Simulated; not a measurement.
**Al5InSb5As, Al2InSb2As, AlIn2SbAs2 and AlIn5SbAs5: gaps of superlattices**

Wanted: a short ladder of methods on each member of a series (Al5InSb5As, Al2InSb2As, AlIn2SbAs2 and AlIn5SbAs5; superlattices).

Main program and level: unnamed code; PBEsol, HSE06 and G0W0, plane waves, PAW.

Report form: the programs' logs are mostly left out.

In doubt: masses and optical values from hybrid runs of this build are listed as unsure, which bears on the screening that GW takes from such a start.

### Step 1. Set-up

The cell holds 12 atoms: 1 In, 1 As, 5 Al and 5 Sb. Its edges and angles: a = 4.352 Å, b = 4.340 Å, c = 18.379 Å, α = 90.0°, β = 90.0°, γ = 90.0°. It derives from InAs. Regions: InAs, 2 atoms (1 In and 1 As); AlSb, 10 atoms (5 Al and 5 Sb). The structure's axis is c.

The structure was relaxed with PBEsol. The runs that relaxed it are not among those shown. Spin-orbit coupling is left out unless a step names it.

### Step 2. Al5InSb5As, (InAs)1(AlSb)5 along [001]: PBEsol

The cheap functional maps the bands first; the places of the edges decide which points the dearer methods must see.

This step: DFT, PBEsol, plane waves, PAW; PAW set soft_1.

File input.yaml:

```yaml
crystal:
  lattice:
    - [4.352056183, 0.0, 0.0]
    - [0.0, 4.3397031187, 0.0]
    - [0.0, 0.0, 18.3785229519]
  atoms:
    - { symbol: In, position: [0.0, 0.0, 0.0503056873] }
    - { symbol: As, position: [0.5, 0.0, 0.1330910919] }
    - { symbol: Al, position: [0.5, 0.5, 0.203029881] }
    - { symbol: Sb, position: [0.0, 0.5, 0.2861740372] }
    - { symbol: Al, position: [0.0, 0.0, 0.369987771] }
    - { symbol: Sb, position: [0.5, 0.0, 0.4536652092] }
    - { symbol: Al, position: [0.5, 0.5, 0.5376318396] }
    - { symbol: Sb, position: [0.0, 0.5, 0.6212520614] }
    - { symbol: Al, position: [0.0, 0.0, 0.7052710812] }
    - { symbol: Sb, position: [0.5, 0.0, 0.7889160598] }
    - { symbol: Al, position: [0.5, 0.5, 0.8730585887] }
    - { symbol: Sb, position: [0.0, 0.5, 0.9556344932] }
kpoints:
  mp_grid: { grid: [6, 6, 2] }
  band_path:
    path:
      - [[0.0, 0.0, 0.0], [0.5, 0.0, 0.0], [0.5, 0.5, 0.0], [0.0, 0.5, 0.0], [0.0, 0.0, 0.0], [0.0, 0.0, 0.5], [0.5, 0.0, 0.5], [0.5, 0.5, 0.5], [0.0, 0.5, 0.5], [0.0, 0.0, 0.5]]
      - [[0.5, 0.0, 0.0], [0.5, 0.0, 0.5]]
      - [[0.0, 0.5, 0.0], [0.0, 0.5, 0.5]]
      - [[0.5, 0.5, 0.0], [0.5, 0.5, 0.5]]
    npoints: 10
hamiltonian:
  xc: pbesol
  pseudopotentials: { kind: paw, paw: { folder: soft_1 }, xc_functional: pbe }
scf:
  occupations: { method: fermi_dirac, width: 0.02 }
  n_extra_bands: 8
output:
  eigenvalues: true
  write_density: true
  write_potential: true
  elf: true
  volumetric_format: npy
```

Run with:

```sh
$ dft run input.yaml --threads 3 --pin off --max-ram 92160MiB --backend cuda --events-out ev --progress --plain --runs-dir out --devices 1 --max-vram 13GiB
```

The job ended after 15 s (1 × NVIDIA H100 80GB HBM3 (shared by 6 runs) with 3 threads of AMD EPYC 7R13 (Zen 3), shared host; peak memory 1.3 GiB; 22 s of CPU time).

This step gave:

```
filled bands         : 59
gap                  : 0.8199 eV
valence top at       : Γ
conduction bottom at : Γ
least direct gap     : 0.8199 eV
```

The gap is direct, at Γ.

### Step 3. Al5InSb5As, (InAs)1(AlSb)5 along [001]: G0W0

G0W0 replaces the xc potential by the self-energy, built once from these orbitals. Only a window of levels is corrected, while the sums run over the empty bands that the input names. This step takes PAW set soft_1 files.

This step: G0W0 on PBEsol, plane waves, PAW; PAW set soft_1.

input.yaml, the sections that differ from step 2:

```yaml
kpoints:
  mp_grid: { grid: [4, 4, 2] }
scf:
  occupations: { method: fixed }
gw:
  n_empty_bands: 1447
  ecut_chi: 150.0
  qp_bands: [v4, c4]
  qp_kpoints: band_edges
  screening: { model: contour_deformation }
# crystal, hamiltonian: as in step 2
# output: removed
```

The job ended after 5.4 min (1 × NVIDIA H100 80GB HBM3 (shared by 6 runs) with 3 threads; peak memory 9.9 GiB; 9.3 min of CPU time).

This step gave:

| Quantity | Value |
| --- | --- |
| bands summed | 1506 |
| RPA ε∞ on this mesh (eigenvalues) | 13.81, 17.96, 18.57 |
| plane waves in the screening matrix | 1457 |
| q-points in the mesh | 32 |
| G0W0 gap on the mesh | 1.437 eV |
| k of the valence top | 0, 0, 0 |
| k of the conduction bottom | 0, -0.5, -0.5 |
| starting gap on the mesh | 0.8159 eV |
| Z at the valence top | 0.7618 |
| Z at the conduction bottom | 0.7714 |
| least direct G0W0 gap on the computed points | 1.442 eV |

The gap on the mesh goes from 0.82 eV to 1.44 eV, a correction of +0.62 eV. Between the two edge states, bare exchange in place of the xc potential would open the gap by 4.88 eV, and correlation takes back 4.26 eV.

### Step 4. Al5InSb5As, (InAs)1(AlSb)5 along [001]: HSE06

HSE06 mixes in a quarter of exact exchange at short range. Exchange couples all pairs of k points, which makes a full band path dear, so levels are read on the mesh and at chosen points.

This step: DFT, HSE06, plane waves, PAW; PAW set soft_1.

input.yaml, as its differences from that of step 3:

```diff
@@ -20,12 +20,20 @@
   mp_grid: { grid: [4, 4, 2] }
+  band_path:
+    path:
+      - [0.0, 0.0, 0.0]
+      - [0.5, 0.0, 0.0]
+      - [0.5, 0.5, 0.0]
+      - [0.0, 0.5, 0.0]
+      - [0.0, 0.0, 0.5]
+      - [0.5, 0.0, 0.5]
+      - [0.5, 0.5, 0.5]
+      - [0.0, 0.5, 0.5]
+    npoints: 1
 hamiltonian:
-  xc: pbesol
-  pseudopotentials: { kind: paw, paw: { folder: soft_1 }, xc_functional: pbe }
+  xc: hse06
+  pseudopotentials: { kind: paw, paw: { folder: soft_1 } }
 scf:
   occupations: { method: fixed }
-gw:
-  n_empty_bands: 1447
-  ecut_chi: 150.0
-  qp_bands: [v4, c4]
-  qp_kpoints: band_edges
-  screening: { model: contour_deformation }
+  n_extra_bands: 8
+output:
+  eigenvalues: true
```

The job ended after 91 s (1 × NVIDIA H100 80GB HBM3 (shared by 6 runs) with 3 threads; peak memory 2.1 GiB; 2.8 min of CPU time).

This step gave:

```
gap                     : 1.504 eV
valence top at          : Γ
conduction bottom at    : Γ
least direct gap        : 1.504 eV
exact-exchange fraction : 0.25
```

The gap stands +0.68 eV against PBEsol.

### Step 5. Al5InSb5As, (InAs)1(AlSb)5 along [001]: PBEsol+SOC

The many-body steps leave out spin-orbit coupling, so its effect is taken from a two-component run, with twice the bands.

This step: DFT, PBEsol with spin-orbit coupling, plane waves, PAW; PAW set soft_1.

input.yaml, as its differences from that of step 4:

```diff
@@ -19,3 +19,3 @@
 kpoints:
-  mp_grid: { grid: [4, 4, 2] }
+  mp_grid: { grid: [6, 6, 2] }
   band_path:
@@ -32,7 +32,10 @@
 hamiltonian:
-  xc: hse06
-  pseudopotentials: { kind: paw, paw: { folder: soft_1 } }
+  xc: pbesol
+  pseudopotentials: { kind: paw_fr, paw: { folder: soft_1 }, xc_functional: pbe }
 scf:
-  occupations: { method: fixed }
-  n_extra_bands: 8
+  occupations: { method: fermi_dirac, width: 0.02 }
+  n_extra_bands: 16
+magnetization:
+  noncollinear: true
+  spin_orbit: true
 output:
```

Wall time 19 s (1 × NVIDIA H100 80GB HBM3 (shared by 6 runs) with 3 threads); peak memory 1.3 GiB.

Numbers from this step:

| Quantity | Value |
| --- | --- |
| gap | 0.6572 eV |
| valence top at | Γ |
| conduction bottom at | Γ |
| least direct gap | 0.6572 eV |

The gap stands −0.16 eV against PBEsol.

### Step 6. Al2InSb2As, (InAs)2(AlSb)4 along [001]: PBEsol

This step: DFT, PBEsol, plane waves, PAW; PAW set soft_1.

File input.yaml:

```yaml
crystal:
  lattice:
    - [4.3461366241, 0.0, 0.0]
    - [0.0, 4.3295074233, 0.0]
    - [0.0, 0.0, 18.3449029213]
  atoms:
    - { symbol: In, position: [0.0, 0.0, 0.0484018923] }
    - { symbol: As, position: [0.5, 0.0, 0.1303453711] }
    - { symbol: In, position: [0.5, 0.5, 0.2128418106] }
    - { symbol: As, position: [0.0, 0.5, 0.2957213601] }
    - { symbol: Al, position: [0.0, 0.0, 0.3660373664] }
    - { symbol: Sb, position: [0.5, 0.0, 0.4495942021] }
    - { symbol: Al, position: [0.5, 0.5, 0.5336805127] }
    - { symbol: Sb, position: [0.0, 0.5, 0.6176473286] }
    - { symbol: Al, position: [0.0, 0.0, 0.7019290415] }
    - { symbol: Sb, position: [0.5, 0.0, 0.7858660113] }
    - { symbol: Al, position: [0.5, 0.5, 0.8703319099] }
    - { symbol: Sb, position: [0.0, 0.5, 0.9532408047] }
kpoints:
  mp_grid: { grid: [6, 6, 2] }
  band_path:
    path:
      - [[0.0, 0.0, 0.0], [0.5, 0.0, 0.0], [0.5, 0.5, 0.0], [0.0, 0.5, 0.0], [0.0, 0.0, 0.0], [0.0, 0.0, 0.5], [0.5, 0.0, 0.5], [0.5, 0.5, 0.5], [0.0, 0.5, 0.5], [0.0, 0.0, 0.5]]
      - [[0.5, 0.0, 0.0], [0.5, 0.0, 0.5]]
      - [[0.0, 0.5, 0.0], [0.0, 0.5, 0.5]]
      - [[0.5, 0.5, 0.0], [0.5, 0.5, 0.5]]
    npoints: 10
hamiltonian:
  xc: pbesol
  pseudopotentials: { kind: paw, paw: { folder: soft_1 }, xc_functional: pbe }
scf:
  occupations: { method: fermi_dirac, width: 0.02 }
  n_extra_bands: 8
output:
  eigenvalues: true
  write_density: true
  write_potential: true
  elf: true
  volumetric_format: npy
```

Run time: 16 s. Hardware: 1 × NVIDIA H100 80GB HBM3 (shared by 6 runs) with 3 threads; peak memory 1.3 GiB; 25 s of CPU time.

This step gave:

* gap: 0.5684 eV
* valence top at: Γ
* conduction bottom at: Γ
* least direct gap: 0.5684 eV

The gap is direct, at Γ.

The cell holds 12 atoms: 2 In, 2 As, 4 Al and 4 Sb. Its edges and angles: a = 4.346 Å, b = 4.330 Å, c = 18.345 Å, α = 90.0°, β = 90.0°, γ = 90.0°. It derives from InAs. Regions: InAs, 4 atoms (2 In and 2 As); AlSb, 8 atoms (4 Al and 4 Sb). The structure's axis is c.

The structure was relaxed with PBEsol.

### Step 7. Al2InSb2As, (InAs)2(AlSb)4 along [001]: G0W0

This step: G0W0 on PBEsol, plane waves, PAW; PAW set soft_1.

input.yaml, the sections that differ from step 6:

```yaml
kpoints:
  mp_grid: { grid: [4, 4, 2] }
scf:
  occupations: { method: fixed }
gw:
  n_empty_bands: 1439
  ecut_chi: 150.0
  qp_bands: [v4, c4]
  qp_kpoints: band_edges
  screening: { model: contour_deformation }
# crystal, hamiltonian: as in step 6
# output: removed
```

Elapsed: 4.7 min, on 1 × NVIDIA H100 80GB HBM3 (shared by 6 runs) with 3 threads; peak memory 10 GiB.

Numbers from this step:

| Quantity | Value |
| --- | --- |
| bands summed | 1503 |
| RPA ε∞ on this mesh (eigenvalues) | 18.37, 23.86, 28.92 |
| plane waves in the screening matrix | 1453 |
| G0W0 gap on the mesh | 1.174 eV |
| k of the valence top | 0, 0, 0 |
| k of the conduction bottom | 0, 0, 0 |
| starting gap on the mesh | 0.5645 eV |
| least direct G0W0 gap on the computed points | 1.174 eV |

The gap on the mesh goes from 0.56 eV to 1.17 eV, a correction of +0.61 eV. Between the two edge states, bare exchange in place of the xc potential would open the gap by 4.78 eV, and correlation takes back 4.17 eV.

### Step 8. Al2InSb2As, (InAs)2(AlSb)4 along [001]: HSE06

This step: DFT, HSE06, plane waves, PAW; PAW set soft_1.

input.yaml, as its differences from that of step 7:

```diff
@@ -20,12 +20,20 @@
   mp_grid: { grid: [4, 4, 2] }
+  band_path:
+    path:
+      - [0.0, 0.0, 0.0]
+      - [0.5, 0.0, 0.0]
+      - [0.5, 0.5, 0.0]
+      - [0.0, 0.5, 0.0]
+      - [0.0, 0.0, 0.5]
+      - [0.5, 0.0, 0.5]
+      - [0.5, 0.5, 0.5]
+      - [0.0, 0.5, 0.5]
+    npoints: 1
 hamiltonian:
-  xc: pbesol
-  pseudopotentials: { kind: paw, paw: { folder: soft_1 }, xc_functional: pbe }
+  xc: hse06
+  pseudopotentials: { kind: paw, paw: { folder: soft_1 } }
 scf:
   occupations: { method: fixed }
-gw:
-  n_empty_bands: 1439
-  ecut_chi: 150.0
-  qp_bands: [v4, c4]
-  qp_kpoints: band_edges
-  screening: { model: contour_deformation }
+  n_extra_bands: 8
+output:
+  eigenvalues: true
```

The job ended after 92 s (1 × NVIDIA H100 80GB HBM3 (shared by 6 runs) with 3 threads; peak memory 2 GiB; 2.7 min of CPU time).

This step gave:

```
gap                  : 1.311 eV
valence top at       : Γ
conduction bottom at : Γ
least direct gap     : 1.311 eV
```

The gap stands +0.74 eV against PBEsol.

### Step 9. Al2InSb2As, (InAs)2(AlSb)4 along [001]: PBEsol+SOC

This step: DFT, PBEsol with spin-orbit coupling, plane waves, PAW; PAW set soft_1.

input.yaml, as its differences from that of step 8:

```diff
@@ -19,3 +19,3 @@
 kpoints:
-  mp_grid: { grid: [4, 4, 2] }
+  mp_grid: { grid: [6, 6, 2] }
   band_path:
@@ -32,8 +32,15 @@
 hamiltonian:
-  xc: hse06
-  pseudopotentials: { kind: paw, paw: { folder: soft_1 } }
+  xc: pbesol
+  pseudopotentials: { kind: paw_fr, paw: { folder: soft_1 }, xc_functional: pbe }
 scf:
-  occupations: { method: fixed }
-  n_extra_bands: 8
+  occupations: { method: fermi_dirac, width: 0.02 }
+  n_extra_bands: 16
+magnetization:
+  noncollinear: true
+  spin_orbit: true
 output:
   eigenvalues: true
+  write_density: true
+  write_potential: true
+  elf: true
+  volumetric_format: npy
```

The job ended after 20 s (1 × NVIDIA H100 80GB HBM3 (shared by 6 runs) with 3 threads; peak memory 2.3 GiB; 33 s of CPU time).

Numbers from this step:

```yaml
gap: 0.4320 eV
valence_top_at: Γ
conduction_bottom_at: Γ
least_direct_gap: 0.4320 eV
```

The gap stands −0.14 eV against PBEsol.

### Step 10. AlIn2SbAs2, (InAs)4(AlSb)2 along [001]: PBEsol

This step: DFT, PBEsol, plane waves, PAW; PAW set soft_1.

File input.yaml:

```yaml
crystal:
  lattice:
    - [4.329325676, 0.0, 0.0]
    - [0.0, 4.3129781338, 0.0]
    - [0.0, 0.0, 18.2779023471]
  atoms:
    - { symbol: In, position: [0.0, 0.0, 0.0449319811] }
    - { symbol: As, position: [0.5, 0.0, 0.1274716839] }
    - { symbol: In, position: [0.5, 0.5, 0.2107259475] }
    - { symbol: As, position: [0.0, 0.5, 0.2932234998] }
    - { symbol: In, position: [0.0, 0.0, 0.3763090973] }
    - { symbol: As, position: [0.5, 0.0, 0.4588570733] }
    - { symbol: In, position: [0.5, 0.5, 0.5418396621] }
    - { symbol: As, position: [0.0, 0.5, 0.625465346] }
    - { symbol: Al, position: [0.0, 0.0, 0.6963228423] }
    - { symbol: Sb, position: [0.5, 0.0, 0.7805577729] }
    - { symbol: Al, position: [0.5, 0.5, 0.8655283476] }
    - { symbol: Sb, position: [0.0, 0.5, 0.9490212337] }
kpoints:
  mp_grid: { grid: [6, 6, 2] }
  band_path:
    path:
      - [[0.0, 0.0, 0.0], [0.5, 0.0, 0.0], [0.5, 0.5, 0.0], [0.0, 0.5, 0.0], [0.0, 0.0, 0.0], [0.0, 0.0, 0.5], [0.5, 0.0, 0.5], [0.5, 0.5, 0.5], [0.0, 0.5, 0.5], [0.0, 0.0, 0.5]]
      - [[0.5, 0.0, 0.0], [0.5, 0.0, 0.5]]
      - [[0.0, 0.5, 0.0], [0.0, 0.5, 0.5]]
      - [[0.5, 0.5, 0.0], [0.5, 0.5, 0.5]]
    npoints: 10
hamiltonian:
  xc: pbesol
  pseudopotentials: { kind: paw, paw: { folder: soft_1 }, xc_functional: pbe }
scf:
  occupations: { method: fermi_dirac, width: 0.02 }
  n_extra_bands: 8
output:
  eigenvalues: true
  write_density: true
  write_potential: true
  elf: true
  volumetric_format: npy
```

It took 16 s on 1 × NVIDIA H100 80GB HBM3 (shared by 6 runs) with 3 threads; peak memory 1.3 GiB; 30 s of CPU time.

This step gave:

| Item | Value |
| --- | --- |
| gap | 0.02336 eV |
| valence top at | Γ |
| conduction bottom at | Γ |
| least direct gap | 0.02336 eV |

At this level the gap is all but closed.

The cell holds 12 atoms: 4 In, 4 As, 2 Al and 2 Sb. Cell: a = 4.329 Å, b = 4.313 Å, c = 18.278 Å, α = 90.0°, β = 90.0°, γ = 90.0°. It derives from InAs. Regions: InAs, 8 atoms (4 In and 4 As); AlSb, 4 atoms (2 Al and 2 Sb). The structure's axis is c.

The structure was relaxed with PBEsol.

### Step 11. AlIn2SbAs2, (InAs)4(AlSb)2 along [001]: G0W0

This step: G0W0 on HSE06, plane waves, PAW; PAW set soft_1.

File input.yaml:

```yaml
crystal:
  lattice:
    - [4.329325676, 0.0, 0.0]
    - [0.0, 4.3129781338, 0.0]
    - [0.0, 0.0, 18.2779023471]
  atoms:
    - { symbol: In, position: [0.0, 0.0, 0.0449319811] }
    - { symbol: As, position: [0.5, 0.0, 0.1274716839] }
    - { symbol: In, position: [0.5, 0.5, 0.2107259475] }
    - { symbol: As, position: [0.0, 0.5, 0.2932234998] }
    - { symbol: In, position: [0.0, 0.0, 0.3763090973] }
    - { symbol: As, position: [0.5, 0.0, 0.4588570733] }
    - { symbol: In, position: [0.5, 0.5, 0.5418396621] }
    - { symbol: As, position: [0.0, 0.5, 0.625465346] }
    - { symbol: Al, position: [0.0, 0.0, 0.6963228423] }
    - { symbol: Sb, position: [0.5, 0.0, 0.7805577729] }
    - { symbol: Al, position: [0.5, 0.5, 0.8655283476] }
    - { symbol: Sb, position: [0.0, 0.5, 0.9490212337] }
kpoints:
  mp_grid: { grid: [4, 4, 2] }
hamiltonian:
  xc: hse06
  pseudopotentials: { kind: paw, paw: { folder: soft_1 } }
scf:
  occupations: { method: fixed }
gw:
  n_empty_bands: 833
  ecut_chi: 105
  qp_bands: [v4, c4]
  qp_kpoints: band_edges
  screening: { model: contour_deformation }
```

The job ended after 7.3 min (1 × NVIDIA H100 80GB HBM3 (shared by 6 runs) with 3 threads; peak memory 5.9 GiB; 11 min of CPU time).

This step gave:

```
bands summed                                 : 907
RPA ε∞ on this mesh (eigenvalues)            : 12.94, 15.32, 18.06
plane waves in the screening matrix          : 819
G0W0 gap on the mesh                         : 0.9672 eV
k of the valence top                         : 0, 0, 0
k of the conduction bottom                   : 0, 0, 0
starting gap on the mesh                     : 0.7518 eV
least direct G0W0 gap on the computed points : 0.9672 eV
```

The gap on the mesh goes from 0.75 eV to 0.97 eV, a correction of +0.22 eV. Between the two edge states, bare exchange in place of the xc potential would open the gap by 4.30 eV, and correlation takes back 4.08 eV.

### Step 12. AlIn2SbAs2, (InAs)4(AlSb)2 along [001]: HSE06

This step: DFT, HSE06, plane waves, PAW; PAW set soft_1.

input.yaml, as its differences from that of step 11:

```diff
@@ -24,8 +24,5 @@
 scf:
-  occupations: { method: fixed }
-gw:
-  n_empty_bands: 833
-  ecut_chi: 105
-  qp_bands: [v4, c4]
-  qp_kpoints: band_edges
-  screening: { model: contour_deformation }
+  occupations: { method: fermi_dirac, width: 0.03 }
+  n_extra_bands: 8
+output:
+  eigenvalues: true
```

Run time: 46 s. Hardware: 1 × NVIDIA H100 80GB HBM3 (shared by 6 runs) with 3 threads; peak memory 2.1 GiB.

This step gave:

```
gap                  : 0.7518 eV
valence top at       : k = Γ
conduction bottom at : k = Γ
least direct gap     : 0.7518 eV
```

The gap stands +0.73 eV against PBEsol.

[end of part 1 of 2]

[Paths, hosts, dates, memory and timing lines, banners, echoed tables and standing remarks are left out of the program output.]

[Logs are printed without paths, hosts, clocks, repeated set-up lines and the standing remarks that a program may print on its own settings, such as how far it seeks lower states.]

[Runs of the session that timed out or met a known fault of the program may be left out.]

[Cells called generated may have been cut or substituted from an entry of the Crystallography Open Database or the Materials Project.]

[Hosts, paths, dates, database ids (printed as entryN), source tags and the programs' standing remarks are cut or masked in the printed files.]
